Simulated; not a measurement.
Computed results, one entry a study.

```
! title: AlCl3 monolayer in a perpendicular field
! method: plane-wave DFT, PBE-D3(BJ), built-in PAW (and 1 further level or step)
! program: unnamed code
! settings of one run: cutoff 420 eV, 12×12×1 k-mesh, smearing width 0.05 eV, 1 layers, stack AlCl3 monolayer, PAW set soft 2
! cost: 9 runs, 6.7 min in all on 2 threads of Arm Neoverse V2, shared host (the runs of this entry)
! notes: The program’s warnings: xc potential rough in thin density. Semilocal functionals give gaps that are too small, and excitons are not included.
! gap without field: 5.53 eV
! ionisation energy, upper face: 7.91 eV
! electron affinity, upper face: 2.38 eV
! equivalent conductor thickness, atoms held: 3.85 Å
CELL_PARAMETERS angstrom
5.95072 0.00000 0.00000
-2.97536 5.15348 0.00000
0.00000 0.00000 20.66943
ATOMIC_POSITIONS crystal
Cl 0.64206 0.00000 0.43543
Cl 0.00000 0.64206 0.43543
Cl 0.35794 0.35794 0.43543
Al 0.33333 0.66667 0.50000
Al 0.66667 0.33333 0.50000
Cl 0.35794 0.00000 0.56457
Cl 0.00000 0.35794 0.56457
Cl 0.64206 0.64206 0.56457
```

[Logs are printed without paths, hosts, clocks, repeated set-up lines and the standing remarks that a program may print on its own settings, such as how far it seeks lower states.]

[Hosts, paths, dates, database ids (printed as entryN), source tags and the programs' standing remarks are cut or masked in the printed files.]

[Maps of the electrostatic potential energy from the program leave out the sawtooth potential of an applied field or a dipole correction, so their vacuum need not be flat; planar profiles and work functions include it.]
